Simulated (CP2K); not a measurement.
**NEXAFS of acetamide from linear-response TDDFT**

Aim: the absorption lines of gas-phase acetamide (C K and O K edges), atom by atom, and how they depend on functional, basis and the core-level correction.

Method: linear-response TDDFT with core-valence separation, all-electron GAPW, in CP2K 2026.2.

Report form: the programs' logs are mostly left out.

## 1. Set-up

Bond lengths: C1–C2 1.502 Å, C2–N3 1.362 Å, C2–O4 1.225 Å, C1–H5 1.093 Å, C1–H6 1.094 Å, C1–H7 1.093 Å, N3–H8 1.012 Å, N3–H9 1.010 Å. Angles: C1–C2–N3 115.5°, C1–C2–O4 123.2°, N3–C2–O4 121.2°, C2–C1–H5 109.1°, C2–C1–H6 111.6°, C2–C1–H7 109.1°, H5–C1–H6 108.7°, H5–C1–H7 109.8°, H6–C1–H7 108.5°, C2–N3–H8 116.9°, C2–N3–H9 122.7°, H8–N3–H9 118.3°.

## 2. Geometry

The start structure is a rough guess, built from the bonding pattern.

The input, run.inp:

```
&GLOBAL
  PROJECT mol
  RUN_TYPE GEO_OPT
  PRINT_LEVEL LOW
  PREFERRED_DIAG_LIBRARY SCALAPACK
&END GLOBAL
&MOTION
  &GEO_OPT
    OPTIMIZER BFGS
    MAX_ITER 60
    MAX_FORCE 6.0E-4
    MAX_DR 6.0E-3
    RMS_DR 3.0E-3
  &END GEO_OPT
&END MOTION
&FORCE_EVAL
  &DFT
    BASIS_SET_FILE_NAME BASIS_MOLOPT_UZH
    POTENTIAL_FILE_NAME POTENTIAL_UZH
    CHARGE 0
    &MGRID
      CUTOFF 320
      REL_CUTOFF 40
    &END MGRID
    &SCF
      EPS_SCF 1.0E-6
      MAX_SCF 60
    &END SCF
    &XC
      &XC_FUNCTIONAL PBE
      &END XC_FUNCTIONAL
    &END XC
  &END DFT
  &SUBSYS
    &CELL
      ABC 11 11 11
      PERIODIC XYZ
    &END CELL
    &TOPOLOGY
      &CENTER_COORDINATES
      &END CENTER_COORDINATES
    &END TOPOLOGY
    &COORD
      C    -1.066400   -0.179200   -0.238500
      C     0.167100    0.067600    0.582200
      N     1.311300    0.275300   -0.126300
      O     0.165800    0.087300    1.807100
      H    -1.436200   -1.187400   -0.034300
      H    -0.861600   -0.090200   -1.309100
      H    -1.828400    0.557000    0.031100
      H     2.166700    0.378900    0.404500
      H     1.381700    0.090700   -1.116700
    &END COORD
    &KIND C
      BASIS_SET TZV2P-MOLOPT-PBE-GTH-q4
      POTENTIAL GTH-PBE-q4
    &END KIND
    &KIND N
      BASIS_SET TZV2P-MOLOPT-PBE-GTH-q5
      POTENTIAL GTH-PBE-q5
    &END KIND
    &KIND O
      BASIS_SET TZV2P-MOLOPT-PBE-GTH-q6
      POTENTIAL GTH-PBE-q6
    &END KIND
    &KIND H
      BASIS_SET TZV2P-MOLOPT-PBE-GTH-q1
      POTENTIAL GTH-PBE-q1
    &END KIND
  &END SUBSYS
&END FORCE_EVAL
```

Command:

```bash
$ OMP_NUM_THREADS=2 cp2k.psmp -i run.inp -o run.out
```

It took 4.2 min on 2 threads of Arm Neoverse N1, shared host; peak memory 0.72 GiB; 7.2 min of CPU time.

The optimisation converged. Bond lengths (Å): C1–C2 1.519, C2–N3 1.372, C2–O4 1.233, C–H 1.097, N–H 1.012 to 1.014.

## 3. C K edge, PBEh(45%), aug-cc-pVDZ

One atom of each bonding pattern is excited: C1 (bonded to C and 3 H) and C2 (bonded to C, N and O).

The input, run.inp:

```
&GLOBAL
  PROJECT mol
  RUN_TYPE ENERGY
  PRINT_LEVEL LOW
  PREFERRED_DIAG_LIBRARY SCALAPACK
&END GLOBAL
&FORCE_EVAL
  &DFT
    BASIS_SET_FILE_NAME EMSL_BASIS_SETS
    POTENTIAL_FILE_NAME POTENTIAL
    AUTO_BASIS RI_XAS MEDIUM
    CHARGE 0
    &MGRID
      CUTOFF 300
      REL_CUTOFF 50
      NGRIDS 5
    &END MGRID
    &QS
      METHOD GAPW
    &END QS
    &POISSON
      PERIODIC NONE
      PSOLVER WAVELET
    &END POISSON
    &SCF
      SCF_GUESS ATOMIC
      EPS_SCF 1.0E-07
      MAX_SCF 60
    &END SCF
    &XC
      &XC_FUNCTIONAL
        &HYB_GGA_XC_PBEH
          _BETA 0.45
        &END HYB_GGA_XC_PBEH
      &END XC_FUNCTIONAL
      &HF
        FRACTION 0.45
        &MEMORY
          MAX_MEMORY 3000
        &END MEMORY
      &END HF
    &END XC
    &XAS_TDP
      &DONOR_STATES
        DEFINE_EXCITED BY_INDEX
        ATOM_LIST 1 2
        STATE_TYPES 1s 1s
        N_SEARCH 4
        LOCALIZE
      &END DONOR_STATES
      TAMM_DANCOFF T
      N_EXCITED 30
      GRID C 150 200
      &KERNEL
        RI_REGION 3
        &XC_FUNCTIONAL
          &HYB_GGA_XC_PBEH
            _BETA 0.45
          &END HYB_GGA_XC_PBEH
        &END XC_FUNCTIONAL
        &EXACT_EXCHANGE
          FRACTION 0.45
        &END EXACT_EXCHANGE
      &END KERNEL
    &END XAS_TDP
    &LOCALIZE
    &END LOCALIZE
  &END DFT
  &SUBSYS
    &CELL
      ABC 13 13 13
      PERIODIC NONE
    &END CELL
    &TOPOLOGY
      &CENTER_COORDINATES
      &END CENTER_COORDINATES
    &END TOPOLOGY
    &COORD
      C    -1.064768   -0.188782   -0.260850
      C     0.173567    0.048029    0.587154
      N     1.340647    0.246512   -0.106664
      O     0.143050    0.062743    1.820108
      H    -1.456831   -1.189337   -0.038045
      H    -0.886039   -0.106908   -1.340193
      H    -1.832994    0.537066    0.032654
      H     2.195379    0.380408    0.422594
      H     1.387989    0.210270   -1.116757
    &END COORD
    &KIND C
      BASIS_SET aug-cc-pVDZ
      POTENTIAL ALL
    &END KIND
    &KIND N
      BASIS_SET aug-cc-pVDZ
      POTENTIAL ALL
    &END KIND
    &KIND O
      BASIS_SET aug-cc-pVDZ
      POTENTIAL ALL
    &END KIND
    &KIND H
      BASIS_SET aug-cc-pVDZ
      POTENTIAL ALL
    &END KIND
  &END SUBSYS
&END FORCE_EVAL
```

Elapsed: 87 s, on 2 threads; peak memory 1.5 GiB; 2.4 min of CPU time.

137 basis functions. The leading line of an atom is its first one with 35 % of the strongest within 2.5 eV of its lowest line over the strength cut. The first lines with a strength over 0.0015, states within 0.01 eV together:

| atom | energy (eV) | states | strength, one atom |
| --- | --- | --- | --- |
| C1 (bonded to C and 3 H) | 283.82 | 2 | 0.0099 |
|  | 284.64 | 1 | 0.0195 |
|  | 285.15 | 1 | 0.0055 |
|  | 285.26 | 1 | 0.0161 |
|  | 285.63 | 1 | 0.0061 |
|  | 286.23 | 1 | 0.0044 |
|  | 286.50 | 1 | 0.0046 |
| C2 (bonded to C, N and O) | 283.34 | 1 | 0.0757 |
|  | 287.99 | 1 | 0.0023 |
|  | 288.69 | 1 | 0.0084 |
|  | 289.04 | 1 | 0.0042 |
|  | 290.12 | 1 | 0.0050 |
|  | 290.18 | 1 | 0.0029 |
|  | 290.59 | 1 | 0.0028 |

On this uncorrected scale the thresholds (GW2X ionisation energy less its shift, from the run below) lie at C1 286.2 and C2 289.0 eV; lines above them are discretised continuum.

Broadened with Gaussians of full width 0.5 eV, alike atoms added (oscillator strength per eV; rows of zeros left out):

| E (eV) | sum | C1 | C2 |
| --- | --- | --- | --- |
| 282.75 | 0.003 | 0.000 | 0.003 |
| 283.00 | 0.041 | 0.000 | 0.041 |
| 283.25 | 0.131 | 0.001 | 0.131 |
| 283.50 | 0.112 | 0.006 | 0.105 |
| 283.75 | 0.039 | 0.018 | 0.022 |
| 284.00 | 0.014 | 0.013 | 0.001 |
| 284.25 | 0.009 | 0.009 | 0.000 |
| 284.50 | 0.029 | 0.029 | 0.000 |
| 284.75 | 0.036 | 0.036 | 0.000 |
| 285.00 | 0.031 | 0.031 | 0.000 |
| 285.25 | 0.042 | 0.042 | 0.000 |
| 285.50 | 0.028 | 0.028 | 0.000 |
| 285.75 | 0.013 | 0.013 | 0.000 |
| 286.00 | 0.008 | 0.008 | 0.000 |
| 286.25 | 0.015 | 0.015 | 0.000 |
| 286.50 | 0.020 | 0.020 | 0.000 |
| 286.75 | 0.022 | 0.021 | 0.001 |
| 287.00 | 0.034 | 0.033 | 0.001 |
| 287.25 | 0.047 | 0.046 | 0.001 |
| 287.50 | 0.057 | 0.057 | 0.000 |
| 287.75 | 0.040 | 0.037 | 0.003 |
| 288.00 | 0.017 | 0.011 | 0.006 |
| 288.25 | 0.020 | 0.014 | 0.005 |
| 288.50 | 0.028 | 0.016 | 0.012 |
| 288.75 | 0.024 | 0.006 | 0.018 |
| 289.00 | 0.017 | 0.004 | 0.013 |
| 289.25 | 0.017 | 0.011 | 0.006 |
| 289.50 | 0.020 | 0.016 | 0.005 |
| 289.75 | 0.013 | 0.007 | 0.006 |
| 290.00 | 0.019 | 0.006 | 0.013 |
| 290.25 | 0.029 | 0.014 | 0.015 |
| 290.50 | 0.031 | 0.012 | 0.019 |
| 290.75 | 0.039 | 0.005 | 0.034 |
| 291.00 | 0.029 | 0.002 | 0.027 |
| 291.25 | 0.017 | 0.004 | 0.013 |
| 291.50 | 0.015 | 0.005 | 0.009 |
| 291.75 | 0.018 | 0.008 | 0.010 |
| 292.00 | 0.025 | 0.010 | 0.014 |
| 292.25 | 0.033 | 0.015 | 0.018 |
| 292.50 | 0.024 | 0.015 | 0.009 |
| 292.75 | 0.009 | 0.007 | 0.002 |
| 293.00 | 0.010 | 0.007 | 0.003 |

## 4. GW2X correction, C K edge

Changed: GW2X switched on. The orbitals of the earlier run with this functional and basis are copied in, so most of the SCF is skipped.

Changes to run.inp since step 3:

```diff
@@ -25,3 +25,3 @@
     &SCF
-      SCF_GUESS ATOMIC
+      SCF_GUESS RESTART
       EPS_SCF 1.0E-07
@@ -64,2 +64,4 @@
       &END KERNEL
+      &GW2X
+      &END GW2X
     &END XAS_TDP
```

It took 32 s on 2 threads; peak memory 1.4 GiB.

The closing ENERGY line (-208.000 Ha) differs from the SCF total energy (-209.023 Ha); it is printed after the GW2X step and isn't used here.

Against PBEh(45%) in aug-cc-pVDZ, the leading lines move by +6.48 eV (C1, to 290.30) and +6.68 eV (C2, to 290.02).

```
atom  GW2X shift (eV)  core ionisation energy (eV)  leading line (eV)  term value (eV)
  C1             6.49                       292.66             290.30             2.36
  C2             6.68                       295.72             290.02             5.70
```

## 5. O K edge, PBEh(45%), aug-cc-pVDZ

One atom of each bonding pattern is excited: O4 (bonded to C).

Changes to run.inp since step 4:

```diff
@@ -45,4 +45,4 @@
         DEFINE_EXCITED BY_INDEX
-        ATOM_LIST 1 2
-        STATE_TYPES 1s 1s
+        ATOM_LIST 4
+        STATE_TYPES 1s
         N_SEARCH 4
@@ -52,3 +52,3 @@
       N_EXCITED 30
-      GRID C 150 200
+      GRID O 150 200
       &KERNEL
@@ -64,4 +64,2 @@
       &END KERNEL
-      &GW2X
-      &END GW2X
     &END XAS_TDP
```

Run time: 22 s. Hardware: 2 threads; peak memory 1.4 GiB.

137 basis functions. The leading line of an atom is its first one with 35 % of the strongest within 2.5 eV of its lowest line over the strength cut. The first lines with a strength over 0.0015, states within 0.01 eV together:

| atom | energy (eV) | states | strength, one atom |
| --- | --- | --- | --- |
| O4 (bonded to C) | 527.49 | 1 | 0.0360 |
|  | 531.08 | 1 | 0.0024 |
|  | 531.28 | 1 | 0.0017 |
|  | 532.61 | 1 | 0.0017 |
|  | 533.37 | 1 | 0.0027 |
|  | 533.51 | 1 | 0.0027 |
|  | 533.59 | 1 | 0.0019 |

On this uncorrected scale the thresholds (GW2X ionisation energy less its shift, from the run below) lie at O4 532.0 eV; lines above them are discretised continuum.

Broadened with Gaussians of full width 0.5 eV, alike atoms added (oscillator strength per eV; rows of zeros left out):

```
E (eV)    sum
527.00  0.005
527.25  0.036
527.50  0.067
527.75  0.031
528.00  0.004
530.25  0.001
530.50  0.001
530.75  0.002
531.00  0.005
531.25  0.007
531.50  0.005
531.75  0.002
532.00  0.001
532.25  0.001
532.50  0.003
532.75  0.004
533.00  0.004
533.25  0.010
533.50  0.014
533.75  0.008
534.00  0.007
534.25  0.007
534.50  0.008
534.75  0.010
535.00  0.010
535.25  0.007
535.50  0.015
535.75  0.029
536.00  0.022
536.25  0.021
536.50  0.014
536.75  0.005
537.00  0.002
537.25  0.001
537.50  0.004
537.75  0.006
538.00  0.004
538.25  0.004
538.50  0.005
538.75  0.004
539.00  0.013
```

## 6. GW2X correction, O K edge

Changed: GW2X switched on. The orbitals of the earlier run with this functional and basis are copied in, so most of the SCF is skipped.

Changes to run.inp since step 5:

```diff
@@ -64,2 +64,4 @@
       &END KERNEL
+      &GW2X
+      &END GW2X
     &END XAS_TDP
```

Elapsed: 25 s, on 2 threads; peak memory 1.4 GiB; 40 s of CPU time.

The closing ENERGY line (-208.000 Ha) differs from the SCF total energy (-209.023 Ha); it is printed after the GW2X step and isn't used here.

Against PBEh(45%) in aug-cc-pVDZ, the leading line moves by +4.78 eV, to 532.27 eV.

| atom | GW2X shift (eV) | core ionisation energy (eV) | leading line (eV) | term value (eV) |
| --- | --- | --- | --- | --- |
| O4 | 4.78 | 536.79 | 532.27 | 4.52 |

## 7. Another functional, O K edge

Changed: functional from PBEh(45%) to PBEh(60%).

Changes to run.inp since step 5:

```diff
@@ -25,3 +25,3 @@
     &SCF
-      SCF_GUESS RESTART
+      SCF_GUESS ATOMIC
       EPS_SCF 1.0E-07
@@ -32,3 +32,3 @@
         &HYB_GGA_XC_PBEH
-          _BETA 0.45
+          _BETA 0.60
         &END HYB_GGA_XC_PBEH
@@ -36,3 +36,3 @@
       &HF
-        FRACTION 0.45
+        FRACTION 0.6
         &MEMORY
@@ -57,3 +57,3 @@
           &HYB_GGA_XC_PBEH
-            _BETA 0.45
+            _BETA 0.60
           &END HYB_GGA_XC_PBEH
@@ -61,3 +61,3 @@
         &EXACT_EXCHANGE
-          FRACTION 0.45
+          FRACTION 0.6
         &END EXACT_EXCHANGE
```

Elapsed: 87 s, on 2 threads; peak memory 1.4 GiB; 2.4 min of CPU time.

Against PBEh(45%) in aug-cc-pVDZ, the leading line moves by +5.81 eV, to 533.30 eV; the strength of O4's goes from 0.0360 to 0.0412. The next line of O4 over the strength cut lies 4.78 eV higher, against 3.59.

## 8. GW2X on another functional, O K edge

Changed: functional from PBEh(45%) to PBEh(60%) and GW2X switched on. The orbitals of the earlier run with this functional and basis are copied in, so most of the SCF is skipped.

Changes to run.inp since step 5:

```diff
@@ -32,3 +32,3 @@
         &HYB_GGA_XC_PBEH
-          _BETA 0.45
+          _BETA 0.60
         &END HYB_GGA_XC_PBEH
@@ -36,3 +36,3 @@
       &HF
-        FRACTION 0.45
+        FRACTION 0.6
         &MEMORY
@@ -57,3 +57,3 @@
           &HYB_GGA_XC_PBEH
-            _BETA 0.45
+            _BETA 0.60
           &END HYB_GGA_XC_PBEH
@@ -61,5 +61,7 @@
         &EXACT_EXCHANGE
-          FRACTION 0.45
+          FRACTION 0.6
         &END EXACT_EXCHANGE
       &END KERNEL
+      &GW2X
+      &END GW2X
     &END XAS_TDP
```

It took 25 s on 2 threads; peak memory 1.4 GiB.

The closing ENERGY line (-208.004 Ha) differs from the SCF total energy (-209.035 Ha); it is printed after the GW2X step and isn't used here.

Against PBEh(45%) in aug-cc-pVDZ, the leading line moves by +3.27 eV, to 530.76 eV. The next line of O4 over the strength cut lies 4.77 eV higher, against 3.59.

```
atom  GW2X shift (eV)  core ionisation energy (eV)  leading line (eV)  term value (eV)
  O4            -2.54                       536.86             530.76             6.10
```

## 9. Another basis, C K edge

Changed: basis from aug-cc-pVDZ to 6-311G**.

Changes to run.inp since step 3:

```diff
@@ -89,3 +89,3 @@
     &KIND C
-      BASIS_SET aug-cc-pVDZ
+      BASIS_SET 6-311G**
       POTENTIAL ALL
@@ -93,3 +93,3 @@
     &KIND N
-      BASIS_SET aug-cc-pVDZ
+      BASIS_SET 6-311G**
       POTENTIAL ALL
@@ -97,3 +97,3 @@
     &KIND O
-      BASIS_SET aug-cc-pVDZ
+      BASIS_SET 6-311G**
       POTENTIAL ALL
@@ -101,3 +101,3 @@
     &KIND H
-      BASIS_SET aug-cc-pVDZ
+      BASIS_SET 6-311G**
       POTENTIAL ALL
```

Wall time 68 s (2 threads); peak memory 1.2 GiB.

Against PBEh(45%) in aug-cc-pVDZ, the leading line moves by -0.16 eV, to 283.18 eV. For C1 the rule picks another line of the list in the two runs, so no shift is given. The next line of C2 over the strength cut lies 4.48 eV higher, against 4.65.

| atom | energy (eV) | states | strength, one atom |
| --- | --- | --- | --- |
| C1 (bonded to C and 3 H) | 283.75 | 1 | 0.0046 |
|  | 284.15 | 1 | 0.0151 |
|  | 284.87 | 1 | 0.0330 |
|  | 285.78 | 1 | 0.0401 |
| C2 (bonded to C, N and O) | 283.18 | 1 | 0.0782 |
|  | 287.66 | 1 | 0.0019 |
|  | 288.80 | 1 | 0.0070 |
|  | 289.10 | 1 | 0.0054 |

## 10. The C K edge level by level

| level | exact exchange (%) | C1 (eV) | C2 (eV) |
| --- | --- | --- | --- |
| PBEh(45%) | 45 | 283.82 | 283.34 |
| PBEh(45%) + GW2X | 45 | 290.30 | 290.02 |

Leading lines.

## 11. The O K edge level by level

| level | exact exchange (%) | O4 (eV) |
| --- | --- | --- |
| PBEh(45%) | 45 | 527.49 |
| PBEh(60%) | 60 | 533.30 |
| PBEh(45%) + GW2X | 45 | 532.27 |
| PBEh(60%) + GW2X | 60 | 530.76 |

Leading lines.

## 12. Summary of results

```yaml
c_1s_ionisation_energy_pbeh_45_gw2x: C1 292.66 and C2 295.72 eV
o_1s_ionisation_energy_pbeh_45_gw2x: O4 536.79 eV
c_k_edge_leading_lines_pbeh_45_gw2x: C1 290.30 eV and C2 290.02 eV
o_k_edge_leading_lines_pbeh_45_gw2x: O4 532.27 eV
```

In words: At PBEh(45%) + GW2X the leading lines run from C2 (bonded to C, N and O) to C1 (bonded to C and 3 H) over 0.28 eV. With GW2X the ionisation energy of O4 follows the functional less (536.79 and 536.86 eV) than the term value does (4.52 and 6.10 eV). At the O K edge the leading line of O4 moves from 527.5 eV (PBEh(45%)) to 533.3 eV (PBEh(60%)); with GW2X it lies at 532.3 eV (PBEh(45%)) and 530.8 eV (PBEh(60%)). Lines are vertical, at one geometry, with no vibrational structure. GW2X ionisation energies and lines can be off by 1 to 2 eV either way, and a good line position may hide errors that cancel. These values hold no scalar relativity, about 0.1 eV for C 1s. Rydberg lines, and the discretised continuum above threshold, depend on the basis and the box.

[Logs are printed without paths, hosts, clocks, repeated set-up lines and the standing remarks that a program may print on its own settings, such as how far it seeks lower states.]

[Hosts, paths, dates, database ids (printed as entryN), source tags and the programs' standing remarks are cut or masked in the printed files.]
